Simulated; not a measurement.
# LaCd2SbO6: complex band structure

A new crystal, LaCd2SbO6: structure, gap and complex bands. It is built by putting Cd for Pb, La for Y in the YSbPb2O6 structure of space group C2/m, with the volume rescaled by atomic radii. The parent structure comes from the Materials Project.

Calculated with an electronic-structure code; r2SCAN DFT, plane waves, PAW files, in the first sound run; inputs show where later runs differ.

Most raw output is cut from this account.

The structure was built from a prototype and need not be the compound's stable phase.

## (1) The structure

The structure is monoclinic, space group C2/m (No. 12). The conventional cell has a = 10.283 Å, b = 5.973 Å, c = 6.068 Å, α = 90.00°, β = 125.12°, γ = 90.00°. La has 6 O at 2.28 to 2.29 Å nearest. Nearest to Sb lie 6 O at 2.03 to 2.04 Å. Nearest to Cd lie 5 O at 2.64 to 2.70 Å. Nearest to O lie 1 Sb at 2.04 Å and 1 La at 2.29 Å and 2 Cd at 2.64 to 2.70 Å. Nearest to O lie 1 Sb at 2.03 Å and 1 La at 2.28 Å and 1 Cd at 2.70 Å. It derives from YSbPb2O6. Cd for Pb, La for Y in the YSbPb2O6 structure of space group C2/m. Farther neighbours and most contacts between anions are not listed.

Coordinates:

```cif
data_structure
_symmetry_space_group_name_H-M 'C2/m'
_symmetry_Int_Tables_number 12
_cell_length_a 10.2830
_cell_length_b 5.9729
_cell_length_c 6.0685
_cell_angle_alpha 90.000
_cell_angle_beta 125.124
_cell_angle_gamma 90.000
_cell_volume 304.85
loop_
_atom_site_label
_atom_site_type_symbol
_atom_site_symmetry_multiplicity
_atom_site_Wyckoff_symbol
_atom_site_fract_x
_atom_site_fract_y
_atom_site_fract_z
_atom_site_occupancy
La1 La 2 a 0.00000 0.00000 0.00000 1
Sb1 Sb 2 d 0.50000 0.00000 0.50000 1
Cd1 Cd 4 i 0.74598 0.50000 0.72718 1
O1 O 8 j 0.45367 0.75969 0.68506 1
O2 O 4 i 0.23393 0.50000 0.80894 1
```

## (2) Cell and atoms at rest

The substituted atoms don't fit the parent's cell, so cell and atoms relax together. A small smearing keeps the run stable in case the gap closes on the way.

Contents of input.yaml:

```yaml
crystal:
  lattice:
    - [5.1414864238, -2.9864538053, 0.0]
    - [5.1414864238, 2.9864538053, 0.0]
    - [-3.4915199839, 0.0, 4.9634380447]
  atoms:
    - { symbol: La, position: [0.0, 0.0, 0.0] }
    - { symbol: Sb, position: [0.5, 0.5, 0.5] }
    - { symbol: Cd, position: [0.245975, 0.245975, 0.72718] }
    - { symbol: Cd, position: [0.754025, 0.754025, 0.27282] }
    - { symbol: O, position: [0.693987, 0.213358, 0.685063] }
    - { symbol: O, position: [0.213358, 0.693987, 0.685063] }
    - { symbol: O, position: [0.306013, 0.786642, 0.314937] }
    - { symbol: O, position: [0.786642, 0.306013, 0.314937] }
    - { symbol: O, position: [0.733933, 0.733933, 0.808939] }
    - { symbol: O, position: [0.266067, 0.266067, 0.191061] }
kpoints:
  mp_grid: { grid: [4, 4, 4] }
scf:
  occupations: { method: gaussian, width: 0.03 }
hamiltonian:
  xc: r2scan
output:
  forces: true
  stress: true
relax:
  f_tol: 0.02
  max_steps: 60
  cell: {}
```

Run with:

```bash
$ dft run input.yaml --threads 2 --pin off --max-ram 4096MiB --backend cpu --events-out ev --progress --plain --runs-dir out
```

The job ended after 47 s (2 threads of AMD EPYC 9R45, shared host; peak memory 1.1 GiB).

Relaxation path:

| step | energy less that of the first step (eV) | largest force component (eV/Å) | pressure (GPa) | volume (Å³) |
| --- | --- | --- | --- | --- |
| 1 | 0.0000 | 2.2207 | -6.03 | 152.43 |
| 2 | -1.5440 | 1.1401 | -3.86 | 147.19 |
| 3 | -2.5209 | 0.6877 | 1.15 | 139.00 |
| 4 | -2.5657 | 1.2119 | 3.06 | 137.37 |
| 5 | -2.7058 | 0.3356 | -0.07 | 139.88 |
| 6 | -2.7168 | 0.1606 | -0.07 | 139.71 |
| 7 | -2.7248 | 0.0063 | -0.07 | 139.81 |
| 8 | -2.7249 | 0.0090 | 0.01 | 139.75 |
| 9* | -2.7176 | 0.0092 | 0.03 | 139.75 |
| 10 | -2.7176 | 0.0010 | -0.03 | 139.80 |
| 11 | -2.7176 | 0.0008 | 0.00 | 139.77 |
| 12* | -2.7176 | 0.0008 | 0.00 | 139.77 |

Relaxation steps marked * repeat the geometry before them on a plane-wave basis chosen anew for their cell, so energy and pressure can jump there.

The run keeps the 4 symmetry operations that it works with, so distortions that break them were not tested.

| cell as run | before | after | change |
| --- | --- | --- | --- |
| a (Å) | 5.946 | 5.813 | -2.2 % |
| b (Å) | 5.946 | 5.813 | -2.2 % |
| c (Å) | 6.068 | 5.667 | -6.6 % |
| α (°) | 119.84 | 118.72 | -0.9 % |
| β (°) | 119.84 | 118.72 | -0.9 % |
| γ (°) | 60.30 | 61.78 | +2.4 % |
| volume (Å³/atom) | 15.24 | 13.98 | -8.3 % |

The atoms that moved most (Å, as changes of fractional coordinates times the final cell):

| atom | dx | dy | dz | length |
| --- | --- | --- | --- | --- |
| O9 | -0.379 | 0.000 | 0.311 | 0.490 |
| O10 | 0.379 | 0.000 | -0.311 | 0.490 |
| O6 | -0.207 | -0.049 | -0.234 | 0.316 |
| O5 | -0.207 | 0.049 | -0.234 | 0.316 |
| O8 | 0.207 | 0.049 | 0.234 | 0.316 |
| O7 | 0.207 | -0.049 | 0.234 | 0.316 |
| Cd4 | -0.105 | 0.000 | 0.052 | 0.117 |
| Cd3 | 0.105 | 0.000 | -0.052 | 0.117 |

This step gave:

- free energy: -32716.0103 eV
- Fermi energy: 10.74 eV
- pressure: 2.77e-4 GPa

The largest force component on a free atom ends at 8.4e-4 eV/Å.

## (3) Band edges

The energy window and the wavevectors of the next steps follow from the band edges, so these are searched first, off the mesh as well.

Contents of input.yaml:

```yaml
crystal:
  lattice:
    - [4.9869292799, -2.9839709866, 0.1121610873]
    - [4.9869292799, 2.9839709866, 0.1121610873]
    - [-3.2782851577, 0.0, 4.6225259906]
  atoms:
    - { symbol: La, position: [0.0, 0.0, 0.0] }
    - { symbol: Sb, position: [0.5, 0.5, 0.5] }
    - { symbol: Cd, position: [0.2527040627, 0.2527040627, 0.7156704141] }
    - { symbol: Cd, position: [0.7472959373, 0.7472959373, 0.2843295859] }
    - { symbol: O, position: [0.6489187912, 0.1847930635, 0.6362033595] }
    - { symbol: O, position: [0.1847930635, 0.6489187912, 0.6362033595] }
    - { symbol: O, position: [0.3510812088, 0.8152069365, 0.3637966405] }
    - { symbol: O, position: [0.8152069365, 0.3510812088, 0.3637966405] }
    - { symbol: O, position: [0.7183375533, 0.7183375533, 0.8769866985] }
    - { symbol: O, position: [0.2816624467, 0.2816624467, 0.1230133015] }
kpoints:
  mp_grid: { grid: [6, 6, 6] }
  band_path: { path: [VBM, CBM], npoints: 30 }
scf:
  occupations: { method: fixed }
hamiltonian:
  xc: r2scan
output:
  eigenvalues: true
  write_potential: true
  write_density: true
  volumetric_format: npy
  elf: true
```

Elapsed: 20 s, on 2 threads; peak memory 1.2 GiB; 39 s of CPU time.

Numbers from this step:

```
free energy         : -32716.0105 eV
Fermi energy        : 9.714 eV
gap on the k-mesh   : 2.058 eV
gap on path         : 2.058 eV, by band count; negative where bands overlap
direct gap on path  : 2.423 eV
edge places on path : 0, 0.6691 1/A along the path
```

Electronic bands along the path, in eV, zero at the Fermi level (highest filled level under fixed occupations); v1 is the highest filled band, c1 the lowest empty one:

| point | v4 | v3 | v2 | v1 | c1 | c2 | c3 | c4 |
| --- | --- | --- | --- | --- | --- | --- | --- | --- |
| VBM | -0.94 | -0.87 | -0.56 | 0.00 | 4.39 | 4.86 | 5.23 | 5.64 |
| halfway | -0.86 | -0.79 | -0.47 | -0.18 | 3.06 | 4.82 | 5.48 | 5.77 |
| CBM | -0.75 | -0.56 | -0.37 | -0.37 | 2.06 | 4.80 | 5.73 | 5.75 |

Valence density in the ac plane of the conventional cell at fractional y = 0.000, with atoms of La and Sb and Cd and O within 0.2 Å of it. It is the smooth field of the valence electrons, not physical close to the nuclei.

Ten steps, logarithmic in the rise over the least value, from '0' (0 e/Å³) to '9' (23 e/Å³), each cell a mean:
```
4431123322100000002466422344
4310012354210000014676312444
2100025786310000125664212333
0000158996200001234432001221
0001379974101123332210000000
0001478741011356421000000000
0001355310013798520000010000
0001121000126997310012331000
0000000000136874110146652000
0000000011234431101479862000
0111000123322110013799841000
2222112455421000015898520001
4443124676310000024664210013
4443235764200000012332210134
4442135542100000001234321344
```
Columns run along a (10.0 Å), rows up along c (5.7 Å), edges of the conventional cell, whose origin can differ from the input's. Atoms in or near the plane, at fractional coordinates: La at (0.00, 0.00), Sb at (0.50, 0.50), Cd at (0.25, 0.72), Cd at (0.75, 0.28), O at (0.72, 0.88), O at (0.28, 0.12).

ELF in the ac plane of the conventional cell at fractional y = 0.000, with atoms of La and Sb and Cd and O within 0.2 Å of it. It is the smooth field of the valence electrons, not physical close to the nuclei.

Ten even steps from '_' (0.01) to '@' (0.85), each cell a mean:
```
--%%%%::--**##++--......__________::**%%##%%@@====%%##::
@@%%==__::--::::----::..________..++%%##++%%%%--**@@%%##
##--____..::==****++--..________--##@@####@@++::**@@@@@@
..______::==##@@%%++::______....--##%%%%%%**::..--++++--
______..--**@@@@**--..____..::::::==**++==..____________
______::==**##**--..__....::......::::..________________
______..--====--..____..::______......______....________
______....::....____..::..______::..____..::--::..______
____________________..::______......__..--++++==::..____
______________..::----::::..::....__..--**%%##++::..____
__..::::..__::++####**==::....______::++@@@@##==::______
++##%%##--..**@@%%%%%%++..________..==**%%##==::..____::
@@@@@@%%--==@@##++%%%%==..________::==++++--::..____==%%
++**@@##--##@@**##%%**::________....::::::--====..--%%%%
__==@@++--%%@@%%%%++::..__________....==##%%%%++::##%%--
```
Columns run along a (10.0 Å), rows up along c (5.7 Å), edges of the conventional cell, whose origin can differ from the input's. Atoms in or near the plane, at fractional coordinates: La at (0.00, 0.00), Sb at (0.50, 0.50), Cd at (0.25, 0.72), Cd at (0.75, 0.28), O at (0.72, 0.88), O at (0.28, 0.12).

Electrostatic potential energy in the ac plane of the conventional cell at fractional y = 0.000, with atoms of La and Sb and Cd and O within 0.2 Å of it. With pseudopotentials it is smooth inside the atoms' cores, unlike the true potential.

Values in eV, 8 rows by 16 columns, each cell a mean:
```
-24  -3  12  10   2   1   9  14  14  14   6 -25 -17   8 -18 -27
  3  11   9  -7 -17 -10   8  14  12  10  -9 -20   7   8  -7 -11
 13  12  -2 -17 -17   0  11   4  -9  -9   5  13  13  11   9  11
 14  11  -1  -7   2  11   3 -14 -14 -13   8  13  10   8  11  14
 14  12  10  11  13  10 -10 -16 -14   1  11   1 -10  -7   9  14
 10   7   9  13  12   3  -2  -5   5  12   2 -16 -20  -5  11  13
-18 -17   4   7 -23 -19  11  13  14  11  -5 -14  -6   9  11   1
-18 -24   6  -7 -22   5  13  14  14  11   6   4   5  12  -1 -25
```
Columns run along a (10.0 Å; values clipped at the 3rd and 97th percentile), rows up along c (5.7 Å), edges of the conventional cell, whose origin can differ from the input's. Atoms in or near the plane, at fractional coordinates: La at (0.00, 0.00), Sb at (0.50, 0.50), Cd at (0.25, 0.72), Cd at (0.75, 0.28), O at (0.72, 0.88), O at (0.28, 0.12).

The searched edges give 2.06 eV, as on the mesh.

## (4) Decaying states in the gap, plane (001)

This step: r2SCAN DFT, plane waves, PAW files; complex bands by layer matching along the plane's normal.

The same crystal is laid in a cell whose first two vectors span the (001) plane (indices of the standard conventional cell, whose axes can be ordered otherwise than in the bulk input). At fixed energy and wavevector in the plane the solver finds all kz, real and complex. A few wavevectors are listed, (0, 0) and (0.5, 0) in units of the plane's reciprocal vectors; the slowest state needn't be among them.

Contents of input.yaml:

```yaml
crystal:
  lattice:
    - [5.81258347, 0.0, 0.0]
    - [2.748857025, 5.121514587, 0.0]
    - [3.089163019, -1.629169481, 4.695070602]
  atoms:
    - { symbol: La, position: [0.0, 0.0, 0.0] }
    - { symbol: Sb, position: [0.0, 0.5, 0.5] }
    - { symbol: Cd, position: [0.5370336486, 0.2527040627, 0.7156704141] }
    - { symbol: Cd, position: [0.4629663514, 0.7472959373, 0.2843295859] }
    - { symbol: O, position: [0.0127154317, 0.1847930635, 0.6362033595] }
    - { symbol: O, position: [0.548589704, 0.6489187912, 0.6362033595] }
    - { symbol: O, position: [0.9872845683, 0.8152069365, 0.3637966405] }
    - { symbol: O, position: [0.451410296, 0.3510812088, 0.3637966405] }
    - { symbol: O, position: [0.8413508548, 0.7183375533, 0.8769866985] }
    - { symbol: O, position: [0.1586491452, 0.2816624467, 0.1230133015] }
kpoints:
  mp_grid: { grid: [6, 6, 6] }
scf:
  occupations: { method: fixed }
hamiltonian:
  xc: r2scan
output:
  eigenvalues: true
  transmission:
    leads: [[0, 0]]
    kpoints: [[0.0, 0.0], [0.5, 0.0]]
    e_range: [-1.0, 3.06]
    de: 0.07
```

Run time: 34 s. Hardware: 2 threads; peak memory 1.7 GiB; 68 s of CPU time.

This step gave:

- level to which the leads are filled: 1.029 eV from the Fermi level
- decay constant at the filling level, zone centre: 0.2479 Å⁻¹
- decay constant at the filling level, slowest listed point: 0.2479 Å⁻¹

K parallel (0, 0); values up to 1.5 1/Å, a degenerate pair printed once or twice; energies at which all values exceed this have no row. The Im kz of the slowest decaying states by energy, zero at the highest filled level on the SCF mesh:

| energy (eV) | decay 1 (Å⁻¹) | decay 2 (Å⁻¹) | decay 3 (Å⁻¹) | decay 4 (Å⁻¹) |
| --- | --- | --- | --- | --- |
| -1.00 | 0.206 | 0.238 | 0.361 | 0.476 |
| -0.79 | 0.142 | 0.182 | 0.266 | 0.470 |
| -0.58 | 0.123 | 0.178 | 0.275 | 0.391 |
| -0.37 | 0.225 | 0.287 | 0.338 | 0.449 |
| -0.16 | 0.248 | 0.378 | 0.427 | 0.447 |
| -0.02 | 0.258 | 0.398 | 0.426 | 0.448 |
| 0.19 | 0.266 | 0.266 | 0.422 | 0.452 |
| 0.40 | 0.269 | 0.356 | 0.439 | 0.457 |
| 0.61 | 0.267 | 0.414 | 0.454 | 0.463 |
| 0.82 | 0.260 | 0.456 | 0.465 | 0.468 |
| 1.03 | 0.248 | 0.472 | 0.474 | 0.489 |
| 1.24 | 0.231 | 0.476 | 0.481 | 0.516 |
| 1.45 | 0.207 | 0.479 | 0.487 | 0.538 |
| 1.66 | 0.173 | 0.480 | 0.491 | 0.557 |
| 1.87 | 0.123 | 0.481 | 0.494 | 0.573 |
| 2.08 | 0.481 | 0.496 | 0.586 | 0.769 |
| 2.22 | 0.481 | 0.497 | 0.594 | 0.775 |
| 2.43 | 0.479 | 0.497 | 0.603 | 0.775 |
| 2.64 | 0.476 | 0.496 | 0.611 | 0.773 |
| 2.85 | 0.472 | 0.494 | 0.616 | 0.771 |
| 3.06 | 0.466 | 0.491 | 0.619 | 0.768 |

K parallel (0, 0). Re kz of states that move upwards against energy, zero at the highest filled level on the SCF mesh:

| energy (eV) | channel 1 (Å⁻¹) | channel 2 (Å⁻¹) | channel 3 (Å⁻¹) | channel 4 (Å⁻¹) | channel 5 (Å⁻¹) |
| --- | --- | --- | --- | --- | --- |
| -1.0000 | -0.441 | -0.387 | 0.158 | - | - |
| -0.7200 | -0.261 | - | - | - | - |
| -0.5100 | -0.449 | - | - | - | - |
| -0.2300 | 0.269 | - | - | - | - |
| -0.0200 | 0.574 | - | - | - | - |
| 0.2600 | - | - | - | - | - |
| 0.4700 | - | - | - | - | - |
| 0.7500 | - | - | - | - | - |
| 1.0300 | - | - | - | - | - |
| 1.2400 | - | - | - | - | - |
| 1.5200 | - | - | - | - | - |
| 1.7300 | - | - | - | - | - |
| 2.0100 | - | - | - | - | - |
| 2.2200 | 0.121 | - | - | - | - |
| 2.5000 | 0.207 | - | - | - | - |
| 2.7800 | 0.275 | - | - | - | - |
| 2.9900 | 0.320 | - | - | - | - |

K parallel (0.5, 0); values up to 1.5 1/Å, a degenerate pair printed once or twice; energies at which all values exceed this have no row. Table of Im kz of the slowest decaying states by energy, zero at the highest filled level on the SCF mesh:

| energy (eV) | decay 1 (Å⁻¹) | decay 2 (Å⁻¹) | decay 3 (Å⁻¹) | decay 4 (Å⁻¹) |
| --- | --- | --- | --- | --- |
| -1.00 | 0.0927 | 0.215 | 0.284 | 0.322 |
| -0.86 | 0.0734 | 0.151 | 0.163 | 0.340 |
| -0.65 | 0.0953 | 0.246 | 0.382 | 0.401 |
| -0.51 | 0.264 | 0.327 | 0.419 | 0.421 |
| -0.37 | 0.327 | 0.381 | 0.441 | 0.446 |
| -0.16 | 0.130 | 0.307 | 0.367 | 0.419 |
| -0.02 | 0.251 | 0.381 | 0.431 | 0.442 |
| 0.12 | 0.305 | 0.396 | 0.440 | 0.482 |
| 0.33 | 0.352 | 0.414 | 0.451 | 0.509 |
| 0.47 | 0.373 | 0.423 | 0.456 | 0.528 |
| 0.61 | 0.390 | 0.432 | 0.461 | 0.545 |
| 0.82 | 0.410 | 0.441 | 0.467 | 0.568 |
| 0.96 | 0.420 | 0.446 | 0.471 | 0.582 |
| 1.10 | 0.429 | 0.450 | 0.473 | 0.595 |
| 1.24 | 0.437 | 0.453 | 0.475 | 0.606 |
| 1.45 | 0.445 | 0.456 | 0.478 | 0.621 |
| 1.59 | 0.450 | 0.457 | 0.479 | 0.629 |
| 1.73 | 0.454 | 0.457 | 0.479 | 0.637 |
| 1.94 | 0.456 | 0.458 | 0.479 | 0.647 |
| 2.08 | 0.454 | 0.459 | 0.478 | 0.653 |
| 2.22 | 0.452 | 0.460 | 0.476 | 0.659 |
| 2.43 | 0.446 | 0.459 | 0.473 | 0.665 |
| 2.57 | 0.441 | 0.457 | 0.471 | 0.669 |
| 2.71 | 0.435 | 0.455 | 0.468 | 0.672 |
| 2.92 | 0.424 | 0.449 | 0.462 | 0.677 |
| 3.06 | 0.416 | 0.444 | 0.457 | 0.679 |

At the listed wavevectors the last open channel is at -0.02 eV and the next at +2.08 eV on the grid. At +1.03 eV, the grid energy nearest the filling level (the middle of the gap on the SCF mesh), the slowest state at the listed wavevectors decays with κ = 0.248 Å⁻¹, its amplitude falling by e over 4.0 Å. Through 1 nm of this crystal that state's transmission falls by exp(−2 × 0.248 Å⁻¹ × 10 Å) = 0.0070.

## (5) Decay over the two-dimensional zone

The listed points could miss the slowest state, so one energy near mid-gap is solved on a mesh of 10×10.

Changes to input.yaml since step 4:

```diff
@@ -24,6 +24,2 @@
   eigenvalues: true
-  transmission:
-    leads: [[0, 0]]
-    kpoints: [[0.0, 0.0], [0.5, 0.0]]
-    e_range: [-1.0, 3.06]
-    de: 0.07
+  transmission: { leads: [[0, 0]], kmesh: [10, 10], e_range: [1.03, 1.04], de: 0.05 }
```

It took 40 s on 2 threads; peak memory 1.7 GiB; 80 s of CPU time.

Numbers from this step:

* least decay constant on the mesh: 0.2479 Å⁻¹

Slowest decay constant (1/Å; 0 where a channel is open) over k1 and k2. At 1.0300 eV from the Fermi level.

Values, 10 rows by 10 columns:
```
0.428 0.487 0.469 0.448 0.426 0.417 0.443 0.449 0.395 0.387
0.473 0.469 0.460 0.428 0.405 0.423 0.436 0.364 0.353 0.395
0.458 0.448 0.428 0.399 0.409 0.429 0.323 0.316 0.364 0.449
0.433 0.426 0.405 0.409 0.440 0.284 0.271 0.323 0.436 0.443
0.425 0.417 0.423 0.429 0.284 0.248 0.284 0.429 0.423 0.417
0.433 0.443 0.436 0.323 0.271 0.284 0.440 0.409 0.405 0.426
0.458 0.449 0.364 0.316 0.323 0.429 0.409 0.399 0.428 0.448
0.473 0.395 0.353 0.364 0.436 0.423 0.405 0.428 0.460 0.469
0.428 0.387 0.395 0.449 0.443 0.417 0.426 0.448 0.469 0.487
0.416 0.428 0.473 0.458 0.433 0.425 0.433 0.458 0.473 0.428
```
Columns: k1 (b1) from -0.5 to 0.4; rows upwards: k2 (b2) from -0.5 to 0.4.

The least value on the mesh is 0.248 Å⁻¹ at +1.03 eV. At that energy the listed points give about 0.248 Å⁻¹ by interpolation, so the mesh holds no clearly slower state.

(Part 1 of 2 ends here.)

[Logs are printed without paths, hosts, clocks, repeated set-up lines and the standing remarks that a program may print on its own settings, such as how far it seeks lower states.]

[Hosts, paths, dates, database ids (printed as entryN), source tags and the programs' standing remarks are cut or masked in the printed files.]

[New means built here by substitution; the compound itself may be known and measured.]
